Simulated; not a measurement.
# Ir(111) + 3 layers Zn(0001) / 4.0 Å vacuum / Ir(111) under bias

What do a few layers of another metal do to the tunnel current? Case: Ir(111) + 3 layers Zn(0001) / 4.0 Å vacuum / Ir(111).

Main program and level: unnamed code; plane-wave DFT, PBE, PAW files; density and current solved under bias between two reservoirs (Landauer), atoms on ideal sites; PAW set soft_1.

## 1. The starting structure

The cell holds 25 atoms: 22 Ir and 3 Zn. Cell: a = 2.715 Å, b = 2.715 Å, c = 69.399 Å, α = 90.0°, β = 90.0°, γ = 120.0°. It derives from Ir and Zn. Regions: left lead, 14 atoms (11 Ir and 3 Zn); right lead, 11 atoms (11 Ir). Vacuum lies along c.

## 2. Current against voltage

The density is solved on a 8×8 mesh with one point along the slab's normal, since vacuum closes the cell; the transmission takes a finer 24×24 mesh, because tunnelling weighs small parts of the zone. The current is taken at 300 K, and the energy step of 0.036 eV resolves that Fermi function; the density is filled with the wider smearing of 0.1 eV, which the coarser mesh needs. The outer part of each lead acts as a reservoir. Both signs of the bias are run because the two electrodes differ.

input.yaml

```yaml
crystal:
  lattice:
    - [2.7148657757, 0.0, 0.0]
    - [-1.3574328878, 2.3511427296, 0.0]
    - [0.0, 0.0, 69.3993301442]
  atoms:
    - { symbol: Ir, position: [0.0, 0.0, 0.1008655269] }
    - { symbol: Ir, position: [0.3333333333, 0.6666666667, 0.1328064493] }
    - { symbol: Ir, position: [0.6666666667, 0.3333333333, 0.1647473718] }
    - { symbol: Ir, position: [0.0, 0.0, 0.1966882943] }
    - { symbol: Ir, position: [0.3333333333, 0.6666666667, 0.2286292168] }
    - { symbol: Ir, position: [0.6666666667, 0.3333333333, 0.2605701392] }
    - { symbol: Ir, position: [0.0, 0.0, 0.2925110617] }
    - { symbol: Ir, position: [0.3333333333, 0.6666666667, 0.3244519842] }
    - { symbol: Ir, position: [0.6666666667, 0.3333333333, 0.3563929066] }
    - { symbol: Ir, position: [0.0, 0.0, 0.3883338291] }
    - { symbol: Ir, position: [0.3333333333, 0.6666666667, 0.4202747516] }
    - { symbol: Zn, position: [0.6666666667, 0.3333333333, 0.4534137311] }
    - { symbol: Zn, position: [0.3333333333, 0.6666666667, 0.4877507678] }
    - { symbol: Zn, position: [0.6666666667, 0.3333333333, 0.5220878045] }
    - { symbol: Ir, position: [0.0, 0.0, 0.5797252484] }
    - { symbol: Ir, position: [0.3333333333, 0.6666666667, 0.6116661709] }
    - { symbol: Ir, position: [0.6666666667, 0.3333333333, 0.6436070934] }
    - { symbol: Ir, position: [0.0, 0.0, 0.6755480158] }
    - { symbol: Ir, position: [0.3333333333, 0.6666666667, 0.7074889383] }
    - { symbol: Ir, position: [0.6666666667, 0.3333333333, 0.7394298608] }
    - { symbol: Ir, position: [0.0, 0.0, 0.7713707832] }
    - { symbol: Ir, position: [0.3333333333, 0.6666666667, 0.8033117057] }
    - { symbol: Ir, position: [0.6666666667, 0.3333333333, 0.8352526282] }
    - { symbol: Ir, position: [0.0, 0.0, 0.8671935507] }
    - { symbol: Ir, position: [0.3333333333, 0.6666666667, 0.8991344731] }
kpoints:
  mp_grid: { grid: [8, 8, 1] }
hamiltonian:
  xc: pbe
  pseudopotentials: { kind: paw, paw: { folder: soft_1 } }
scf:
  occupations: { method: fermi_dirac, width: 0.1 }
  max_iter: 80
output:
  current_voltage:
    leads: [[4, 5], [18, 19]]
    bias: [0.5, -0.5, 1.0, -1.0]
    kmesh: [24, 24]
    de: 0.036
    electrode_ends: [13, 14]
  write_potential: true
  write_density: true
  volumetric_format: npy
  elf: true
```

Launch:

```
dft run input.yaml --threads 4 --pin off --max-ram 15360MiB --backend cpu --events-out ev --progress --plain --runs-dir out
```

Numbers of over 12 decimals in the logs are rounded to 6 here.

What it wrote:

```text
Engine: dft, aarch64-unknown-linux-gnu
Pseudopotentials: kind: paw
Pseudopotential: Ir, paw, valence charge 17, recommended cutoff 420 eV (normal), soft_1/Ir.paw
Pseudopotential: Zn, paw, valence charge 12, recommended cutoff 420 eV (normal), soft_1/Zn.paw
Functional definition: PBE
  parameter kappa = 0.804
  parameter beta = 0.066725
  exchange = pbe_x(kappa = kappa, mu = beta*pi^2/3)
  correlation = pbe_c(beta = beta)
Crystal: 25 atoms, lattice volume = 442.978 Å³
Basis set: ecut = 420 eV, 8745 PW (Γ)
Bands: 246, of which v1, the nominal top of the filled ones, is band 205 counted from 1 (204 counted from 0)
Symmetry: 6 space group operations
Space group: P3m1 (ITA 156), of the structure as read, at distance tolerance 7.6e-5 Å
k-points: 10 of 64 (time reversal used)
Non-local potential: Ir, projectors of the file, l = 0: 3, l = 1: 2, l = 2: 2, l = 3: 1
Non-local potential: Zn, projectors of the file, l = 0: 2, l = 1: 2, l = 2: 3, l = 3: 1
PAW form: soft (Blöchl's): semilocal exchange-correlation on the pseudo side does not see the compensation charge
PAW one-centre angular grid: Ir, 590 points (default); XC on 64 Gauss nodes
PAW one-centre angular grid: Zn, 590 points (default); XC on 64 Gauss nodes
Initial wavefunctions: pseudopotential atomic-orbital guess
Functional: x = pbe(κ = 0.804, μ = 0.219515), c = pbe(β = 0.066725)
SCF iter   1: F=—  HF=-272568.588441 eV  |F-HF|=—  |Δ(HF+E_count)|=         —  Δρ=4.74e-2  dr2=2.44e2  ethr=3.10e-3  ⟨swp⟩=6.9  Hψ=9729  notcnv=0  defer=38
preconditioner: auto → LDOS  [metal: Δε(μ)=0.023 eV  Ē_g=7.112 eV  σ=0.100 eV  W_gap=0.06  n_scr=100 (ndim 8)  ℏωp=27.0 eV  f_vac=0.170  D(μ)=29.44/eV (n_scr^D=370)  β→1.0]
SCF iter   2: F=—  HF=-272566.634242 eV  |F-HF|=—  |Δ(HF+E_count)|=    1.95e0  Δρ=4.10e-2  dr2=2.96e1  ethr=3.10e-3  ⟨swp⟩=4.2  Hψ=5276  notcnv=0  defer=100
SCF iter   3: F=—  HF=-272564.883020 eV  |F-HF|=—  |Δ(HF+E_count)|=    1.75e0  Δρ=2.09e-2  dr2=1.78e0  ethr=3.10e-3  ⟨swp⟩=2.8  Hψ=4319  notcnv=0  defer=95
SCF iter   4: F=—  HF=-272564.351693 eV  |F-HF|=—  |Δ(HF+E_count)|=   5.31e-1  Δρ=5.29e-3  dr2=3.11e-1  ethr=4.35e-4  ⟨swp⟩=3.1  Hψ=5224  notcnv=0  defer=98
SCF iter   5: F=—  HF=-272564.339009 eV  |F-HF|=—  |Δ(HF+E_count)|=   1.27e-2  Δρ=1.65e-3  dr2=8.41e-2  ethr=7.57e-5  ⟨swp⟩=2.0  Hψ=3900  notcnv=0  defer=97
SCF iter   6: F=—  HF=-272564.340379 eV  |F-HF|=—  |Δ(HF+E_count)|=   1.37e-3  Δρ=7.81e-4  dr2=6.23e-3  ethr=2.05e-5  ⟨swp⟩=1.8  Hψ=2894  notcnv=0  defer=97
SCF iter   7: F=—  HF=-272564.339564 eV  |F-HF|=—  |Δ(HF+E_count)|=   8.14e-4  Δρ=2.00e-4  dr2=9.04e-4  ethr=1.52e-6  ⟨swp⟩=2.9  Hψ=3828  notcnv=0  defer=97
SCF iter   8: F=—  HF=-272564.339592 eV  |F-HF|=—  |Δ(HF+E_count)|=   2.79e-5  Δρ=1.56e-4  dr2=1.77e-4  ethr=2.21e-7  ⟨swp⟩=2.3  Hψ=3650  notcnv=0  defer=97
SCF iter   9: F=—  HF=-272564.339601 eV  |F-HF|=—  |Δ(HF+E_count)|=   8.98e-6  Δρ=5.60e-5  dr2=3.12e-5  ethr=4.33e-8  ⟨swp⟩=2.9  Hψ=3669  notcnv=0  defer=97
SCF iter  10: F=—  HF=-272564.340027 eV  |F-HF|=—  |Δ(HF+E_count)|=   4.26e-4  Δρ=2.13e-5  dr2=6.62e-6  ethr=7.61e-9  ⟨swp⟩=2.3  Hψ=3835  notcnv=0  defer=97
SCF iter  11: F=—  HF=-272564.340027 eV  |F-HF|=—  |Δ(HF+E_count)|=   4.59e-7  Δρ=9.94e-6  dr2=1.37e-6  ethr=1.61e-9  ⟨swp⟩=2.2  Hψ=3587  notcnv=0  defer=97
SCF iter  12: F=—  HF=-272564.340027 eV  |F-HF|=—  |Δ(HF+E_count)|=   1.05e-7  Δρ=4.24e-6  dr2=3.18e-7  ethr=3.33e-10  ⟨swp⟩=2.3  Hψ=3737  notcnv=0  defer=97
SCF iter  13: F=-272564.340027 eV  HF=-272564.340027 eV  |F-HF|=3.68e-8  |Δ(HF+E_count)|=   3.21e-8  Δρ=1.39e-6  dr2=3.88e-8  ethr=2.44e-11  ⟨swp⟩=15.6  Hψ=8458  notcnv=0
SCF 1 converged in 13 iterations: F = -272564.340027 eV  dr2 = 3.88e-8
  greatest PAW one-centre occupation: 1.000 electrons in one spin orbital (limit 2), on the Ir atom at site 2 (counted from 0), in its partial waves of l = 0
bias +0 V, iteration  1: dr2 3.60e-2 eV, mean Fermi level 18.1784 eV
bias +0 V, iteration  2: dr2 2.05e-3 eV, mean Fermi level 18.1807 eV
bias +0 V, iteration  3: dr2 5.88e-4 eV, mean Fermi level 18.1798 eV
bias +0 V, iteration  4: dr2 4.09e-5 eV, mean Fermi level 18.1801 eV
bias +0 V, iteration  5: dr2 3.47e-6 eV, mean Fermi level 18.1802 eV
bias +0 V, iteration  6: dr2 1.17e-6 eV, mean Fermi level 18.1803 eV
bias +0 V, iteration  7: dr2 1.23e-7 eV, mean Fermi level 18.1803 eV
bias +0 V, iteration  8: dr2 1.86e-8 eV, mean Fermi level 18.1803 eV
bias +0.5 V, iteration  1: dr2 1.36e3 eV, mean Fermi level 18.1691 eV
bias +0.5 V, iteration  2: dr2 4.46e2 eV, mean Fermi level 18.1770 eV
bias +0.5 V, iteration  3: dr2 1.11e0 eV, mean Fermi level 18.1766 eV
bias +0.5 V, iteration  4: dr2 3.69e-1 eV, mean Fermi level 18.1736 eV
bias +0.5 V, iteration  5: dr2 2.13e-2 eV, mean Fermi level 18.1649 eV
bias +0.5 V, iteration  6: dr2 2.77e-3 eV, mean Fermi level 18.1661 eV
bias +0.5 V, iteration  7: dr2 9.39e-5 eV, mean Fermi level 18.1665 eV
bias +0.5 V, iteration  8: dr2 9.40e-6 eV, mean Fermi level 18.1664 eV
bias +0.5 V, iteration  9: dr2 8.84e-7 eV, mean Fermi level 18.1664 eV
bias +0.5 V, iteration 10: dr2 1.32e-7 eV, mean Fermi level 18.1664 eV
bias +0.5 V, iteration 11: dr2 2.76e-8 eV, mean Fermi level 18.1664 eV
bias -0.5 V, iteration  1: dr2 1.75e-1 eV, mean Fermi level 18.1953 eV
bias -0.5 V, iteration  2: dr2 1.21e-2 eV, mean Fermi level 18.1988 eV
bias -0.5 V, iteration  3: dr2 4.95e-4 eV, mean Fermi level 18.1999 eV
bias -0.5 V, iteration  4: dr2 2.44e-5 eV, mean Fermi level 18.2003 eV
bias -0.5 V, iteration  5: dr2 8.93e-6 eV, mean Fermi level 18.1998 eV
bias -0.5 V, iteration  6: dr2 2.15e-6 eV, mean Fermi level 18.1999 eV
bias -0.5 V, iteration  7: dr2 4.92e-7 eV, mean Fermi level 18.1999 eV
bias -0.5 V, iteration  8: dr2 7.46e-8 eV, mean Fermi level 18.2000 eV
bias +1 V, iteration  1: dr2 1.31e0 eV, mean Fermi level 18.1460 eV
bias +1 V, iteration  2: dr2 2.61e-1 eV, mean Fermi level 18.1517 eV
bias +1 V, iteration  3: dr2 4.65e-2 eV, mean Fermi level 18.1587 eV
bias +1 V, iteration  4: dr2 1.93e-3 eV, mean Fermi level 18.1607 eV
bias +1 V, iteration  5: dr2 1.35e-3 eV, mean Fermi level 18.1593 eV
bias +1 V, iteration  6: dr2 4.31e-5 eV, mean Fermi level 18.1597 eV
bias +1 V, iteration  7: dr2 6.05e-6 eV, mean Fermi level 18.1598 eV
bias +1 V, iteration  8: dr2 6.11e-7 eV, mean Fermi level 18.1598 eV
bias +1 V, iteration  9: dr2 2.19e-7 eV, mean Fermi level 18.1598 eV
bias +1 V, iteration 10: dr2 1.08e-8 eV, mean Fermi level 18.1598 eV
bias -1 V, iteration  1: dr2 1.38e0 eV, mean Fermi level 18.2031 eV
bias -1 V, iteration  2: dr2 7.50e-2 eV, mean Fermi level 18.2136 eV
bias -1 V, iteration  3: dr2 1.07e-2 eV, mean Fermi level 18.2165 eV
bias -1 V, iteration  4: dr2 4.62e-4 eV, mean Fermi level 18.2172 eV
bias -1 V, iteration  5: dr2 1.00e-3 eV, mean Fermi level 18.2160 eV
bias -1 V, iteration  6: dr2 7.42e-5 eV, mean Fermi level 18.2163 eV
bias -1 V, iteration  7: dr2 2.21e-5 eV, mean Fermi level 18.2167 eV
bias -1 V, iteration  8: dr2 7.50e-7 eV, mean Fermi level 18.2167 eV
bias -1 V, iteration  9: dr2 1.10e-7 eV, mean Fermi level 18.2167 eV
bias -1 V, iteration 10: dr2 6.59e-9 eV, mean Fermi level 18.2167 eV
transmission: 296 of 2928 steps passed
transmission: 587 of 2928 steps passed
[...]
transmission: 2928 of 2928 steps passed
WARN: The output density's exchange-correlation potential varies sharply where the density is thin. Do not read a vacuum level from v_tot or v_xc, or from such a field of the output density. On a cell that repeats whose density bears no net charge and no dipole along the vacuum's axis use v_es (v_loc + v_h of the components); under efield.dipole_correction with no amplitude use v_es + v_field, which holds any externa [...]
SCF converged after 13 iterations
Free energy (F): -272564.340027 eV
Harris-Foulkes:  -272564.340027 eV  (|F-HF|=3.68e-8)
Internal energy: -272563.382579 eV  (E = F + TS)
E sigma→0 (E₀):  -272563.861303 eV
Entropy (-TS):   -0.957448 eV (-38.298 meV/atom)
Fermi energy:    18.176924 eV
--- Per-component energies (eV) ---
  E_band       = -4227.203933
  E_kinetic    = 12320.756454
  E_local      = -633559.865160  (includes V_loc(G=0)·N_el)
  E_nonlocal   = 6631.028704
  E_hartree    = 311802.274296
  E_xc         = -5300.789986
  E_vxc        = -5800.498478  (∫ρ·V_xc dr)
  E_paw        = -209522.006752  (= ΣΔE_a)
  E_vpaw       = -7423.301073  (= ΣTr[D̂ρ^β])
  E_aug_tail   = 0.006808  (compensation charges beyond the density's cutoff)
  E_ewald      = 245065.213057
  E_smearing   = -0.957448  (= −TS)
  E_closure    = 0.000000  (closes the sum)
  Σ components = -272564.340027   (vs F -272564.340027, Δ=0.00e0)
--- Band table (eV; the first three rows and the last of 10) ---
  k-point 0: bands = [... 201 lower, 16.9312, 16.9454, 16.9454, 16.9472, 16.9472, 16.9538, 16.9538, 17.0035, ... 37 higher]
  k-point 1: bands = [... 201 lower, 16.5831, 16.6129, 16.7425, 16.7864, 16.8085, 16.8184, 16.9207, 17.0612, ... 37 higher]
  k-point 2: bands = [... 201 lower, 16.8039, 16.9354, 16.9938, 17.0273, 17.1402, 17.1492, 17.2253, 17.3477, ... 37 higher]
  k-point 9: bands = [... 201 lower, 18.4772, 18.5120, 18.5321, 18.5977, 18.6793, 18.6907, 18.8039, 18.8558, ... 37 higher]
--- Current–voltage curve ---
  leads      : [4, 5] from 7.00 to 29.17 and [18, 19] from 40.23 to 62.40 Å, reservoirs outside 21.11 and 48.29
  electrodes : end at 36.23 and 40.23 Å
  density    : 272 bands, filled at a thermal energy of 1.000e-1 eV; current at 300 K
  bias (V)   current (A)   every other point   every other energy   edges, levels   drop (V)   electrons moved   misfit (meV)   iterations
        +0      0.0000e0            0.0000e0             0.0000e0        0.0000e0     +0.000            0.00e0           34.9   8
      +0.5     6.3397e-6           5.6951e-6            6.3287e-6       4.0664e-9     +0.471           8.33e-3           34.1   11
      -0.5    -7.0066e-6          -7.0167e-6           -7.0023e-6       1.0846e-8     -0.469          -8.23e-3           36.1   8
        +1     1.2773e-5           1.2128e-5            1.2739e-5       3.1263e-8     +0.929           1.45e-2           32.1   10
        -1    -1.4225e-5          -1.4205e-5           -1.4211e-5       1.2917e-7     -0.940          -1.61e-2           37.2   10
  At 0 V the conductance is 1.3475e-5 S, 2.1110e14 S/m².
```

It took 17 min on 4 threads of Arm Neoverse V1, shared host; peak memory 3.4 GiB; 60 min of CPU time.

Numbers from this step:

| Property | Result |
| --- | --- |
| free energy | -272564.3400 eV |
| energy at zero smearing | -272563.8613 eV |
| Fermi energy | 18.18 eV |
| conductance at 0 V | 2.11e14 S/m² |
| conductance at 0 V per cell | 0.1739 G₀ |
| current at 0.5 V | 6.34e-6 A |
| voltage drop at 0.5 V | 0.4707 V |
| current at -0.5 V | -7.01e-6 A |
| voltage drop at -0.5 V | -0.4689 V |
| current at 1 V | 1.28e-5 A |
| voltage drop at 1 V | 0.9294 V |
| current at -1 V | -1.42e-5 A |
| voltage drop at -1 V | -0.9397 V |
| cell area | 6.383 Å² |
| I/V at the lowest positive bias, per cell | 0.1636 G₀ |

Cell area 6.383 Å². Table of current through one cell, I by bias:

| bias (V) | current through one cell, I (μA) |
| --- | --- |
| -1.000 | -14.2 |
| -0.500 | -7.01 |
| 0.000 | 0 |
| 0.500 | 6.34 |
| 1.000 | 12.8 |

Curves for up to five of the biases; the window between the two Fermi levels is ±V/2. The transmission per spin, zone mean by energy, zero at the mean Fermi level; read off at these points:

| energy (eV) | 0 V | 0.5 V | -0.5 V | 1 V | -1 V |
| --- | --- | --- | --- | --- | --- |
| -0.792 | - | - | - | 0.234 | 0.145 |
| -0.720 | - | - | - | 0.219 | 0.154 |
| -0.648 | - | - | - | 0.187 | 0.146 |
| -0.540 | - | 0.205 | 0.157 | 0.165 | 0.168 |
| -0.468 | - | 0.159 | 0.157 | 0.207 | 0.208 |
| -0.396 | - | 0.157 | 0.177 | 0.242 | 0.186 |
| -0.324 | - | 0.170 | 0.201 | 0.191 | 0.164 |
| -0.252 | 0.177 | 0.192 | 0.199 | 0.169 | 0.164 |
| -0.144 | 0.163 | 0.175 | 0.199 | 0.172 | 0.174 |
| -0.072 | 0.162 | 0.160 | 0.202 | 0.181 | 0.175 |
| 0.000 | 0.172 | 0.154 | 0.158 | 0.180 | 0.191 |
| 0.072 | 0.185 | 0.152 | 0.160 | 0.163 | 0.205 |
| 0.144 | 0.175 | 0.155 | 0.163 | 0.135 | 0.207 |
| 0.252 | 0.186 | 0.161 | 0.208 | 0.129 | 0.160 |
| 0.324 | - | 0.158 | 0.215 | 0.131 | 0.180 |
| 0.396 | - | 0.153 | 0.187 | 0.150 | 0.185 |
| 0.468 | - | 0.150 | 0.191 | 0.130 | 0.195 |
| 0.540 | - | 0.153 | 0.186 | 0.130 | 0.221 |
| 0.648 | - | - | - | 0.138 | 0.173 |
| 0.720 | - | - | - | 0.132 | 0.189 |
| 0.792 | - | - | - | 0.143 | 0.198 |

Open channels of the leads at 0 V, zone mean against energy, zero at the Fermi level:

| energy (eV) | channels left | channels right |
| --- | --- | --- |
| -0.288 | 1.45 | 1.43 |
| -0.252 | 1.45 | 1.45 |
| -0.216 | 1.49 | 1.49 |
| -0.180 | 1.53 | 1.53 |
| -0.144 | 1.55 | 1.56 |
| -0.108 | 1.57 | 1.57 |
| -0.072 | 1.60 | 1.58 |
| -0.036 | 1.60 | 1.60 |
| 0.000 | 1.64 | 1.62 |
| 0.036 | 1.63 | 1.65 |
| 0.072 | 1.65 | 1.65 |
| 0.108 | 1.66 | 1.65 |
| 0.144 | 1.66 | 1.68 |
| 0.180 | 1.70 | 1.70 |
| 0.216 | 1.76 | 1.76 |
| 0.252 | 1.72 | 1.72 |
| 0.288 | 1.66 | 1.69 |

Table of Hartree potential energy less that at 0 V, planar mean by z:

| z (Å) | 0.5 V (eV) | -0.5 V (eV) | 1 V (eV) | -1 V (eV) |
| --- | --- | --- | --- | --- |
| 2.5 | 0.0992 | -0.103 | 0.208 | -0.206 |
| 5.0 | 0.213 | -0.213 | 0.433 | -0.426 |
| 7.5 | 0.236 | -0.230 | 0.480 | -0.463 |
| 10.0 | 0.235 | -0.229 | 0.478 | -0.462 |
| 12.5 | 0.232 | -0.226 | 0.471 | -0.456 |
| 15.0 | 0.228 | -0.223 | 0.462 | -0.449 |
| 17.5 | 0.226 | -0.220 | 0.455 | -0.442 |
| 20.0 | 0.225 | -0.218 | 0.453 | -0.438 |
| 22.5 | 0.227 | -0.220 | 0.457 | -0.444 |
| 25.0 | 0.224 | -0.218 | 0.450 | -0.439 |
| 27.5 | 0.209 | -0.209 | 0.404 | -0.415 |
| 30.0 | 0.196 | -0.200 | 0.361 | -0.395 |
| 32.5 | 0.157 | -0.173 | 0.255 | -0.330 |
| 35.0 | 0.158 | -0.179 | 0.254 | -0.359 |
| 37.5 | 0.0660 | -0.0842 | 0.0881 | -0.141 |
| 40.0 | -0.248 | 0.238 | -0.460 | 0.470 |
| 42.5 | -0.257 | 0.248 | -0.494 | 0.504 |
| 45.0 | -0.248 | 0.254 | -0.484 | 0.508 |
| 47.5 | -0.247 | 0.252 | -0.481 | 0.502 |
| 50.0 | -0.248 | 0.253 | -0.483 | 0.503 |
| 52.5 | -0.252 | 0.258 | -0.495 | 0.512 |
| 55.0 | -0.258 | 0.263 | -0.508 | 0.524 |
| 57.5 | -0.262 | 0.267 | -0.516 | 0.532 |
| 60.0 | -0.264 | 0.270 | -0.520 | 0.537 |
| 62.5 | -0.264 | 0.270 | -0.520 | 0.537 |
| 65.0 | -0.226 | 0.223 | -0.437 | 0.443 |
| 67.5 | -0.110 | 0.106 | -0.207 | 0.209 |

ELF in the ca plane at fractional y = 0.667, with atoms of Ir and Zn within 0.2 Å of it. It is the smooth field of the valence electrons, not physical close to the nuclei.

Ten even steps from '0' (0.00) to '9' (0.57), each cell a mean:
```
55554577655567754455554322234444444433233321
55554577655567754455554322234444444433223321
67555566545456545566654433334433333433333431
99855545443445455799975544444321013444445531
98964555432345554898985666664310002356777531
98964555432345554898985666664310002356777631
99965545443455455799975554454321013455555531
77655455545556545567655433334432233443333431
```
Columns run along c (16.0 Å, from fractional 0.32 to 0.55 of the cell), rows up along a (2.7 Å). Atoms in or near the plane, at fractional coordinates: Ir at (0.32, 0.33), Ir at (0.42, 0.33), Zn at (0.49, 0.33).

(Part 1 of 2 ends here.)

[Logs are printed without paths, hosts, clocks, repeated set-up lines and the standing remarks that a program may print on its own settings, such as how far it seeks lower states.]

[Hosts, paths, dates, database ids (printed as entryN), source tags and the programs' standing remarks are cut or masked in the printed files.]
